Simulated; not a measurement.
# Deformation potentials of SnSe2 (P-3m1) by GW

Wanted: gap changes of SnSe2 (P-3m1) under several strains (per length; ions relaxed at each).

Main program and level: unnamed code; a semilocal functional, HSE06 and G0W0, plane waves, PAW.

**1. The structure**

The structure is trigonal, space group P-3m1 (No. 164). Conventional cell: a = 3.811 Å, b = 3.811 Å, c = 6.136 Å, α = 90.00°, β = 90.00°, γ = 120.00°. Nearest to Sn lie 6 Se at 2.68 Å. Se has 3 Sn at 2.68 Å nearest. Farther neighbours and most contacts between anions are not listed.

The start is a cell from the Crystallography Open Database.

**2. Unstrained: relaxing the ions**

Gaps follow bond lengths, so the structure is brought to rest first.

This step: DFT, PBE, plane waves, PAW; PAW set soft_1.

input.yaml reads:

```yaml
crystal:
  lattice:
    - [3.811, 0.0, 0.0]
    - [-1.9055, 3.3004228138, 0.0]
    - [0.0, 0.0, 6.136]
  atoms:
    - { symbol: Sn, position: [0.0, 0.0, 0.0] }
    - { symbol: Se, position: [0.3333333333, 0.6666666667, 0.249] }
    - { symbol: Se, position: [0.6666666667, 0.3333333333, 0.751] }
kpoints:
  mp_grid: { grid: [6, 6, 4] }
hamiltonian:
  xc: pbe
  pseudopotentials: { kind: paw, paw: { folder: soft_1 } }
scf:
  occupations: { method: fermi_dirac, width: 0.02 }
relax:
  f_tol: 0.02
  max_steps: 60
```

Launch:

```sh
$ dft run input.yaml --threads 3 --pin off --max-ram 92160MiB --backend cuda --events-out ev --progress --plain --runs-dir out --devices 1 --max-vram 13GiB
```

Numbers of over 12 decimals in the logs are rounded to 6 here.

The log of the run:

```text
GPUs: using 1 of 1 available (devices: 1).
Engine: dft, x86_64-unknown-linux-gnu
Pseudopotentials: kind: paw
Pseudopotential: Sn, paw, valence charge 14, recommended cutoff 420 eV (normal), soft_1/Sn.paw
Pseudopotential: Se, paw, valence charge 16, recommended cutoff 420 eV (normal), soft_1/Se.paw
Functional definition: PBE
  parameter kappa = 0.804
  parameter beta = 0.066725
  exchange = pbe_x(kappa = kappa, mu = beta*pi^2/3)
  correlation = pbe_c(beta = beta)
device memory: the entry about to start is reckoned to put 0.9 GiB on a device that reports 31.4 GiB free (of which the cap on the GPU budget leaves the run 13.0 GiB)
GPU FFT provider: cuFFT
GPU libraries: cuBLAS 13.8.2, cuFFT 12.4.0, cuSOLVER 12.3.4
Crystal: 3 atoms, lattice volume = 77.178 Å³
Basis set: ecut = 420 eV, 1485 PW (Γ), exchange–correlation on 54×54×90 points (8 copies of the dense FFT grid, shifted against one another)
Bands: 28, of which v1, the nominal top of the filled ones, is band 23 counted from 1 (22 counted from 0)
Symmetry: 12 space group operations
Space group: P-3m1 (ITA 164), of the structure as read, at distance tolerance 4.3e-5 Å
k-points: 24 of 144
Non-local potential: Sn, projectors of the file, l = 0: 2, l = 1: 2, l = 2: 2, l = 3: 1
Non-local potential: Se, projectors of the file, l = 0: 2, l = 1: 2, l = 2: 3, l = 3: 1
PAW form: soft (Blöchl's): semilocal exchange-correlation on the pseudo side does not see the compensation charge
PAW one-centre angular grid: Sn, 590 points (default); XC on 64 Gauss nodes
PAW one-centre angular grid: Se, 590 points (default); XC on 64 Gauss nodes
Initial density: superposition of atomic densities (chi_scale 0.1, normalization cell, long waves kept (reshape's long-wave potential 0.09 eV rms))
Initial wavefunctions: pseudopotential atomic-orbital guess
GPU buffer pool allocated for 32805 grid points (all kernels)
GPU transforms: local potential and band sums: pruned to the plane-wave sphere, on 25×25×45
Functional: x = pbe(κ = 0.804, μ = 0.219515), c = pbe(β = 0.066725)
SCF iter   1: F=—  HF=-16963.715108 eV  |F-HF|=—  |Δ(HF+E_count)|=         —  Δρ=3.27e-2  dr2=1.43e0  ethr=3.10e-3  ⟨swp⟩=7.3  Hψ=3171  notcnv=0
preconditioner: auto → Resta (q_TF=auto, 2.503 Å⁻¹)  ε∞=3.8  [insulator: Δε(μ)=0.618 eV  Ē_g=10.037 eV  σ=0.020 eV  W_gap=1.00  n_scr=22 (ndim 8)  ℏωp=16.9 eV  f_vac=0.045  D(μ)=0.00/eV (n_scr^D=0)  ε∞_Penn≈3.8]
SCF iter   2: F=—  HF=-16963.409602 eV  |F-HF|=—  |Δ(HF+E_count)|=   3.06e-1  Δρ=1.68e-2  dr2=2.36e-1  ethr=3.10e-3  ⟨swp⟩=2.3  Hψ=1001  notcnv=0
SCF iter   3: F=—  HF=-16963.360132 eV  |F-HF|=—  |Δ(HF+E_count)|=   4.95e-2  Δρ=4.76e-3  dr2=1.48e-2  ethr=5.14e-4  ⟨swp⟩=2.3  Hψ=896  notcnv=0
SCF iter   4: F=—  HF=-16963.360989 eV  |F-HF|=—  |Δ(HF+E_count)|=   8.56e-4  Δρ=9.91e-4  dr2=1.13e-3  ethr=3.21e-5  ⟨swp⟩=2.1  Hψ=1324  notcnv=0
SCF iter   5: F=—  HF=-16963.361285 eV  |F-HF|=—  |Δ(HF+E_count)|=   2.96e-4  Δρ=4.90e-4  dr2=1.82e-4  ethr=2.45e-6  ⟨swp⟩=2.0  Hψ=1344  notcnv=0
SCF iter   6: F=—  HF=-16963.361582 eV  |F-HF|=—  |Δ(HF+E_count)|=   2.97e-4  Δρ=1.30e-4  dr2=1.63e-5  ethr=3.95e-7  ⟨swp⟩=2.0  Hψ=1311  notcnv=0
SCF iter   7: F=-16963.361616 eV  HF=-16963.361613 eV  |F-HF|=3.72e-6  |Δ(HF+E_count)|=   3.04e-5  Δρ=3.97e-5  dr2=1.11e-6  ethr=2.17e-8  ⟨swp⟩=5.0  Hψ=2466  notcnv=0
SCF 1 converged in 7 iterations: F = -16963.361616 eV  dr2 = 1.11e-6
[...]
relax step   1: F+E_penalty+E_count = -16963.36161626 eV  Δ(F+E_penalty+E_count) = +0.000e0 eV  max|allowed force component| = 7.784e-1 eV/Å  Δτ_max = 0.0000 Å  (7 SCF iters, dr2 threshold 1.00e-5 eV, accepted)
[...]
relax step   2: F+E_penalty+E_count = -16963.29002638 eV  Δ(F+E_penalty+E_count) = +7.159e-2 eV  max|allowed force component| = 1.022e0 eV/Å  Δτ_max = 0.1950 Å  (6 SCF iters, dr2 threshold 3.79e-5 eV, rejected (line search))
[...]
relax step   5: F+E_penalty+E_count = -16963.41906244 eV  Δ(F+E_penalty+E_count) = -3.199e-7 eV  max|allowed force component| = 1.167e-2 eV/Å  Δτ_max = 0.0000 Å  (3 SCF iters, accepted)
SCF converged after 3 iterations
Free energy (F): -16963.419062 eV
Harris-Foulkes:  -16963.419062 eV  (|F-HF|=2.00e-8)
Internal energy: -16963.419062 eV  (E = F + TS)
E sigma→0 (E₀):  -16963.419062 eV
Fermi energy:    8.250490 eV
--- Per-component energies (eV) ---
  E_band       = -866.890744
  E_kinetic    = 390.071840
  E_local      = -6546.990734  (includes V_loc(G=0)·N_el)
  E_nonlocal   = -563.580101
  E_hartree    = 3408.576268
  E_xc         = -295.618727
  E_vxc        = -260.578270  (∫ρ·V_xc dr)
  E_paw        = -8631.688840  (= ΣΔE_a)
  E_vpaw       = -702.966699  (= ΣTr[D̂ρ^β])
  E_aug_tail   = -0.000477  (compensation charges beyond the density's cutoff)
  E_ewald      = -4724.188291
  E_smearing   = -0.000000  (= −TS)
  E_closure    = -0.000000  (closes the sum)
  Σ components = -16963.419062   (vs F -16963.419062, Δ=0.00e0)
--- Forces (eV/Å), atoms counted from 1 ---
  atom   1  Sn    -0.00000000     0.00000000     0.00000000
  atom   2  Se    -0.00000000     0.00000000    -0.01166953
  atom   3  Se     0.00000000    -0.00000000     0.01166953
  max |Σ_I F_I| component: 1.16e-18 eV/Å
--- Relaxed structure (5 steps of the walk, 4 accepted, 0 SCFs on fresh bases) ---
  F+E_penalty+E_count = -16963.41906244 eV   max|allowed force component| = 1.167e-2 eV/Å
  atoms:
    - { symbol: Sn, position: [0, 0, -7.538998157222108e-19] }
    - { symbol: Se, position: [0.333333, 0.666667, 0.261440] }
    - { symbol: Se, position: [0.666667, 0.333333, 0.738560] }
```

The job ended after 5.4 s (1 × NVIDIA H100 80GB HBM3 (shared by 6 runs) with 3 threads of AMD EPYC 7R13 (Zen 3), shared host; peak memory 0.98 GiB).

Step by step:

| step | energy less that of the first step (eV) | largest force component (eV/Å) |
| --- | --- | --- |
| 1 | 0.0000 | 0.7784 |
| 2 | 0.0716 | 1.0219 |
| 3 | -0.0554 | 0.1422 |
| 4 | -0.0574 | 0.0113 |
| 5 | -0.0574 | 0.0117 |

Relaxation step 2 was tried and not accepted.

The run keeps the 12 symmetry operations that it works with, so distortions that break them were not tested.

The atoms that moved most (Å):

```csv
atom,dx,dy,dz,length
Se2,0.000,0.000,0.076,0.076
Se3,0.000,0.000,-0.076,0.076
```

Final coordinates:

```xyz
3
Lattice="3.8110 0.0000 0.0000 -1.9055 3.3004 0.0000 0.0000 0.0000 6.1360" Properties=species:S:1:pos:R:3 pbc="T T T"
Sn    0.0000    0.0000    0.0000
Se    0.0000    2.2003    1.6042
Se    1.9055    1.1001    4.5318
```

**3. Unstrained: relaxing the ions**

input.yaml, the sections that differ from step 2:

```yaml
crystal:
  lattice:
    - [3.811, 0.0, 0.0]
    - [-1.9055, 3.3004228138, 0.0]
    - [0.0, 0.0, 6.136]
  atoms:
    - { symbol: Sn, position: [0.0, 0.0, 0.0] }
    - { symbol: Se, position: [0.3333333333, 0.6666666667, 0.2614399677] }
    - { symbol: Se, position: [0.6666666667, 0.3333333333, 0.7385600323] }
relax:
  f_tol: 0.01
output:
  write_density: true
  write_potential: true
  elf: true
  volumetric_format: npy
# kpoints, hamiltonian, scf: as in step 2
```

The log of the run:

```text
GPUs: using 1 of 1 available (devices: 1).
[...]
GPU FFT provider: cuFFT
GPU libraries: cuBLAS 13.8.2, cuFFT 12.4.0, cuSOLVER 12.3.4
Crystal: 3 atoms, lattice volume = 77.178 Å³
Basis set: ecut = 420 eV, 1485 PW (Γ), exchange–correlation on 54×54×90 points (8 copies of the dense FFT grid, shifted against one another)
Bands: 28, of which v1, the nominal top of the filled ones, is band 23 counted from 1 (22 counted from 0)
Symmetry: 12 space group operations
[...]
k-points: 24 of 144
[...]
GPU buffer pool allocated for 32805 grid points (all kernels)
[...]
SCF iter   1: F=—  HF=-16963.819673 eV  |F-HF|=—  |Δ(HF+E_count)|=         —  Δρ=3.23e-2  dr2=1.66e0  ethr=3.10e-3  ⟨swp⟩=7.6  Hψ=3263  notcnv=0
[...]
SCF iter   7: F=-16963.419062 eV  HF=-16963.419058 eV  |F-HF|=3.65e-6  |Δ(HF+E_count)|=   3.36e-5  Δρ=4.04e-5  dr2=1.21e-6  ethr=5.43e-9  ⟨swp⟩=10.1  Hψ=5705  notcnv=0
SCF 1 converged in 7 iterations: F = -16963.419062 eV  dr2 = 1.21e-6
[...]
relax step   1: F+E_penalty+E_count = -16963.41906174 eV  Δ(F+E_penalty+E_count) = +0.000e0 eV  max|allowed force component| = 1.216e-2 eV/Å  Δτ_max = 0.0000 Å  (7 SCF iters, dr2 threshold 2.50e-6 eV, accepted)
[...]
relax step   2: F+E_penalty+E_count = -16963.41900305 eV  Δ(F+E_penalty+E_count) = +5.869e-5 eV  max|allowed force component| = 2.683e-2 eV/Å  Δτ_max = 0.0039 Å  (5 SCF iters, rejected (line search))
[...]
relax step   5: F+E_penalty+E_count = -16963.41907653 eV  Δ(F+E_penalty+E_count) = -1.408e-5 eV  max|allowed force component| = 1.695e-4 eV/Å  Δτ_max = 0.0012 Å  (4 SCF iters, accepted)
[...]
NSCF: frozen V_eff on 24 k-points, pencils in batches of 32, up to order 112
[...]
SCF converged after 4 iterations
Free energy (F): -16963.419077 eV
[...]
Internal energy: -16963.419077 eV  (E = F + TS)
E sigma→0 (E₀):  -16963.419077 eV
Fermi energy:    8.250533 eV
[...]
--- Forces (eV/Å), atoms counted from 1 ---
  atom   1  Sn     0.00000000    -0.00000000     0.00000000
  atom   2  Se     0.00000000     0.00000000    -0.00016953
  atom   3  Se    -0.00000000    -0.00000000     0.00016953
  max |Σ_I F_I| component: 2.31e-18 eV/Å
--- Band table (eV; the first three rows and the last of 24) ---
  k-point 0: bands = [... 19 lower, 7.4010, 7.6094, 7.6094, 7.7893, 8.8813, 11.0689, 12.6053, 12.6053, ... 1 higher]
  k-point 1: bands = [... 19 lower, 7.3153, 7.3153, 7.7323, 7.7323, 9.8593, 11.0503, 12.4416, 12.4416, ... 1 higher]
  k-point 2: bands = [... 19 lower, 7.2643, 7.2643, 7.8220, 7.8220, 10.4965, 10.9407, 12.2880, 12.2880, ... 1 higher]
  k-point 23: bands = [... 19 lower, 3.7743, 4.2244, 7.5321, 7.5321, 10.1938, 12.2263, 12.2263, 13.7684, ... 1 higher]
--- Relaxed structure (5 steps of the walk, 3 accepted, 0 SCFs on fresh bases) ---
  F+E_penalty+E_count = -16963.41907653 eV   max|allowed force component| = 1.695e-4 eV/Å
  atoms:
    - { symbol: Sn, position: [0, 0, 0.0] }
    - { symbol: Se, position: [0.333333, 0.666667, 0.261246] }
    - { symbol: Se, position: [0.666667, 0.333333, 0.738754] }
```

The job ended after 11 s (1 × NVIDIA H100 80GB HBM3 (shared by 6 runs) with 3 threads; peak memory 0.99 GiB; 9.4 s of CPU time).

No atom moved by 0.005 Å in the relaxation.

**4. Unstrained: PBE**

input.yaml reads:

```yaml
crystal:
  lattice:
    - [3.811, 0.0, 0.0]
    - [-1.9055, 3.3004228138, 0.0]
    - [0.0, 0.0, 6.136]
  atoms:
    - { symbol: Sn, position: [0.0, 0.0, 0.0] }
    - { symbol: Se, position: [0.3333333333, 0.6666666667, 0.2612456939] }
    - { symbol: Se, position: [0.6666666667, 0.3333333333, 0.7387543061] }
kpoints:
  mp_grid: { grid: [12, 12, 4] }
  band_path:
    path:
      - [0.0, 0.0, 0.0]
      - [0.5, 0.0, 0.0]
      - [0.33333333, 0.33333333, 0.0]
      - [0.0, 0.0, 0.5]
      - [0.5, 0.0, 0.5]
      - [0.33333333, 0.33333333, 0.5]
      - [0.0833333333, 0.0833333333, 0.0]
      - [0.5, 0.0, 0.35]
    npoints: 1
hamiltonian:
  xc: pbe
  pseudopotentials: { kind: paw, paw: { folder: soft_1 } }
scf:
  occupations: { method: fermi_dirac, width: 0.02 }
  n_extra_bands: 5
output:
  eigenvalues: true
  forces: true
  stress: true
```

The log of the run:

```text
[...]
GPUs: using 1 of 1 available (devices: 1).
[...]
GPU FFT provider: cuFFT
GPU libraries: cuBLAS 13.8.2, cuFFT 12.4.0, cuSOLVER 12.3.4
Crystal: 3 atoms, lattice volume = 77.178 Å³
Basis set: ecut = 420 eV, 1485 PW (Γ), exchange–correlation on 54×54×90 points (8 copies of the dense FFT grid, shifted against one another)
Bands: 28, of which v1, the nominal top of the filled ones, is band 23 counted from 1 (22 counted from 0)
Symmetry: 12 space group operations
[...]
k-points: 69 of 576
[...]
GPU buffer pool allocated for 32805 grid points (all kernels)
[...]
SCF iter   1: F=—  HF=-16963.833656 eV  |F-HF|=—  |Δ(HF+E_count)|=         —  Δρ=3.23e-2  dr2=1.66e0  ethr=3.10e-3  ⟨swp⟩=7.7  Hψ=9238  notcnv=0
[...]
SCF iter   8: F=-16963.431807 eV  HF=-16963.431807 eV  |F-HF|=1.96e-7  |Δ(HF+E_count)|=   4.14e-6  Δρ=7.86e-6  dr2=9.66e-8  ethr=2.17e-10  ⟨swp⟩=6.4  Hψ=9712  notcnv=0
SCF 1 converged in 8 iterations: F = -16963.431807 eV  dr2 = 9.66e-8
[...]
NSCF: frozen V_eff on 8 k-points
SCF converged after 8 iterations
Free energy (F): -16963.431807 eV
[...]
Internal energy: -16963.431807 eV  (E = F + TS)
E sigma→0 (E₀):  -16963.431807 eV
Fermi energy:    8.270131 eV
[...]
--- Forces (eV/Å), atoms counted from 1 ---
  atom   1  Sn     0.00000000    -0.00000000     0.00000000
  atom   2  Se     0.00000000     0.00000000     0.01721783
  atom   3  Se     0.00000000    -0.00000000    -0.01721783
  max |Σ_I F_I| component: 1.16e-18 eV/Å
--- Stress (GPa, compression-positive) ---
        3.015018      -0.000000      -0.000000
        0.000000       3.015018       0.000000
       -0.000000       0.000000       2.098123
  P = ⅓ Tr σ = 2.7094 GPa (27.094 kbar)
--- Band table (eV; the first three rows and the last of 69) ---
  k-point 0: bands = [... 19 lower, 7.3971, 7.6051, 7.6051, 7.7863, 8.8788, 11.0668, 12.6040, 12.6040, ... 1 higher]
  k-point 1: bands = [... 19 lower, 7.3115, 7.3115, 7.7280, 7.7280, 9.8568, 11.0483, 12.4405, 12.4405, ... 1 higher]
  k-point 2: bands = [... 19 lower, 7.2605, 7.2605, 7.8176, 7.8176, 10.4940, 10.9388, 12.2870, 12.2870, ... 1 higher]
  k-point 68: bands = [... 19 lower, 3.7717, 4.2217, 7.5284, 7.5284, 10.1908, 12.2247, 12.2247, 13.7676, ... 1 higher]
```

The job ended after 4.5 s (1 × NVIDIA H100 80GB HBM3 (shared by 6 runs) with 3 threads; peak memory 0.94 GiB).

The column dr2 measures how far the density is from self-consistency, as an energy; F and HF (Harris–Foulkes) agree once it is small.

Numbers from this step:

```yaml
pressure: 2.709 GPa
gap: 0.5330 eV
valence_top_at: k = (0.083, 0.083, 0.000)
conduction_bottom_at: k = (0.500, 0.000, 0.350)
least_direct_gap: 1.093 eV
```

The gap is indirect, with the least direct gap 0.56 eV higher.

**5. Unstrained: G0W0**

Now the one-shot GW correction: screening in the RPA, then the self-energy of the levels asked for. This step takes PAW set soft_1 files.

This step: G0W0 on PBE, plane waves, PAW; PAW set soft_1.

input.yaml, the sections that differ from step 4:

```yaml
kpoints:
  mp_grid: { grid: [6, 6, 4] }
scf:
  occupations: { method: fixed }
gw:
  n_empty_bands: 290
  ecut_chi: 140
  qp_bands: [v2, c2]
  qp_kpoints: band_edges
  screening: { model: contour_deformation }
# crystal, hamiltonian: as in step 4
# output: removed
```

The log of the run:

```text
GPUs: using 1 of 1 available (devices: 1).
[...]
GPU FFT provider: cuFFT
GPU libraries: cuBLAS 13.8.2, cuFFT 12.4.0, cuSOLVER 12.3.4
Crystal: 3 atoms, lattice volume = 77.178 Å³
Basis set: ecut = 420 eV, 1485 PW (Γ)
Bands: 28, of which v1, the nominal top of the filled ones, is band 23 counted from 1 (22 counted from 0)
Symmetry: 12 space group operations
[...]
k-points: 24 of 144
[...]
GPU buffer pool allocated for 32805 grid points (all kernels)
[...]
SCF iter   1: F=—  HF=-16963.818999 eV  |F-HF|=—  |Δ(HF+E_count)|=         —  Δρ=3.23e-2  dr2=1.66e0  ethr=3.10e-3  ⟨swp⟩=5.0  Hψ=2556  notcnv=0  defer=67
[...]
SCF iter   8: F=-16963.419082 eV  HF=-16963.419082 eV  |F-HF|=1.92e-7  |Δ(HF+E_count)|=   4.26e-6  Δρ=7.67e-6  dr2=9.07e-8  ethr=2.17e-10  ⟨swp⟩=7.5  Hψ=2948  notcnv=0
SCF 1 converged in 8 iterations: F = -16963.419082 eV  dr2 = 9.07e-8
[...]
0    22      7.6094   -17.4944     1.5931   -15.4227  0.7214     7.1217     7.1308  root
     0    23      7.7893   -17.6666     1.5988   -15.5503  0.7304     7.2629     7.2720  root
     0    24      8.8812   -11.9344    -3.2065   -15.2102  0.7698     8.9505     8.9504  root
     0    25     11.0689    -8.1317    -4.1037   -12.2767  0.7749    11.1102    11.1102  root
     1    22      7.7323   -17.5269     1.5096   -15.5344  0.7260     7.2411     7.2495  root
     1    23      7.7323   -17.5269     1.5096   -15.5344  0.7260     7.2411     7.2495  root
     1    24      9.8592   -12.3037    -3.3684   -15.7340  0.7539     9.9211     9.9210  root
     1    25     11.0503    -8.4203    -4.1221   -12.5965  0.7731    11.1045    11.1044  root
[...]
23    22      7.5321   -17.3952     1.6777   -15.2005  0.7218     7.0038     7.0150  root
    23    23      7.5321   -17.3952     1.6777   -15.2005  0.7218     7.0038     7.0150  root
    23    24     10.1938   -11.9101    -3.8804   -15.8871  0.7150    10.2911    10.2904  root
    23    25     12.2263    -7.9710    -4.2670   -12.2818  0.7707    12.2701    12.2701  root
[key lines of the parts left out:]
SCF converged after 8 iterations
Free energy (F): -16963.419082 eV
Fermi energy:    7.887224 eV
```

Elapsed: 39 s, on 1 × NVIDIA H100 80GB HBM3 (shared by 6 runs) with 3 threads; peak memory 1.6 GiB; 71 s of CPU time.

This step gave:

| Quantity | Value |
| --- | --- |
| bands summed | 313 |
| RPA ε∞ on this mesh (eigenvalues) | 10.97, 14.36, 14.36 |
| plane waves in the screening matrix | 287 |
| q-points in the mesh | 144 |
| G0W0 gap on the mesh | 1.173 eV |
| k of the valence top | 0, 0.1667, -0.25 |
| k of the conduction bottom | 0, -0.5, -0.5 |
| starting gap on the mesh | 0.7067 eV |
| Z at the valence top | 0.7290 |
| Z at the conduction bottom | 0.7526 |
| least direct G0W0 gap on the computed points | 1.678 eV |

The gap on the mesh goes from 0.71 eV to 1.17 eV, a correction of +0.47 eV. Between the two edge states, bare exchange in place of the xc potential would open the gap by 4.81 eV, and correlation takes back 4.35 eV. The start differs from the 0.53 eV found before because this mesh misses an edge.

**6. Unstrained: HSE06**

HSE06 mixes in a quarter of exact exchange at short range. Exchange couples all pairs of k points, which makes a full band path dear, so levels are read on the mesh and at chosen points.

This step: DFT, HSE06, plane waves, PAW; PAW set soft_1.

input.yaml reads:

```yaml
crystal:
  lattice:
    - [3.811, 0.0, 0.0]
    - [-1.9055, 3.3004228138, 0.0]
    - [0.0, 0.0, 6.136]
  atoms:
    - { symbol: Sn, position: [0.0, 0.0, 0.0] }
    - { symbol: Se, position: [0.3333333333, 0.6666666667, 0.2612456939] }
    - { symbol: Se, position: [0.6666666667, 0.3333333333, 0.7387543061] }
kpoints:
  mp_grid: { grid: [6, 6, 2] }
  band_path:
    path:
      - [0.0, 0.0, 0.0]
      - [0.5, 0.0, 0.0]
      - [0.33333333, 0.33333333, 0.0]
      - [0.0, 0.0, 0.5]
      - [0.5, 0.0, 0.5]
      - [0.33333333, 0.33333333, 0.5]
      - [0.0833333333, 0.0833333333, 0.0]
      - [0.5, 0.0, 0.35]
    npoints: 1
hamiltonian:
  xc: hse06
  pseudopotentials: { kind: paw, paw: { folder: soft_1 } }
scf:
  occupations: { method: fixed }
  n_extra_bands: 5
output:
  eigenvalues: true
  write_density: true
  write_potential: true
  elf: true
  volumetric_format: npy
```

The log of the run:

```text
[...]
GPUs: using 1 of 1 available (devices: 1).
[...]
davidson cushion auto → on  (no smearing: the cushion is to keep the highest requested band from converging to the state above it; pin scf.eigensolver.cushion to override)
[...]
GPU FFT provider: cuFFT
GPU libraries: cuBLAS 13.8.2, cuFFT 12.4.0, cuSOLVER 12.3.4
Crystal: 3 atoms, lattice volume = 77.178 Å³
Basis set: ecut = 420 eV, 1485 PW (Γ)
[...]
Fermi energy:    7.386536 eV
[...]
--- Band table (eV; the first three rows and the last of 14) ---
  k-point 0: bands = [... 19 lower, 6.8372, 7.0917, 7.0917, 7.2542, 9.1254, 11.3663, 13.0172, 13.0172, ... 1 higher]
  k-point 1: bands = [... 19 lower, 6.6854, 6.6854, 7.3200, 7.3200, 10.7960, 11.2505, 12.6623, 12.6623, ... 1 higher]
  k-point 2: bands = [... 19 lower, 5.7908, 5.9560, 7.3264, 7.3865, 10.3809, 11.9951, 13.0796, 13.4160, ... 1 higher]
  k-point 13: bands = [... 19 lower, 2.8683, 3.3718, 6.9837, 6.9837, 10.4946, 12.5876, 12.5876, 14.2470, ... 1 higher]
[key lines of the parts left out:]
Free energy (F): -16970.550962 eV
```

It took 21 s on 1 × NVIDIA H100 80GB HBM3 (shared by 6 runs) with 3 threads; peak memory 1.2 GiB; 24 s of CPU time.

Numbers from this step:

```
gap                  : 1.171 eV
valence top at       : k = (0.083, 0.083, 0.000)
conduction bottom at : k = (0.500, 0.000, 0.350)
least direct gap     : 1.871 eV
```

The gap stands +0.64 eV against PBE.

[end of part 1 of 4]

[Paths, hosts, dates, memory and timing lines, banners, echoed tables and standing remarks are left out of the program output.]

[Logs are printed without paths, hosts, clocks, repeated set-up lines and the standing remarks that a program may print on its own settings, such as how far it seeks lower states.]

[Runs of the session that timed out or met a known fault of the program may be left out.]

[Cells called generated may have been cut or substituted from an entry of the Crystallography Open Database or the Materials Project.]

[Hosts, paths, dates, database ids (printed as entryN), source tags and the programs' standing remarks are cut or masked in the printed files.]
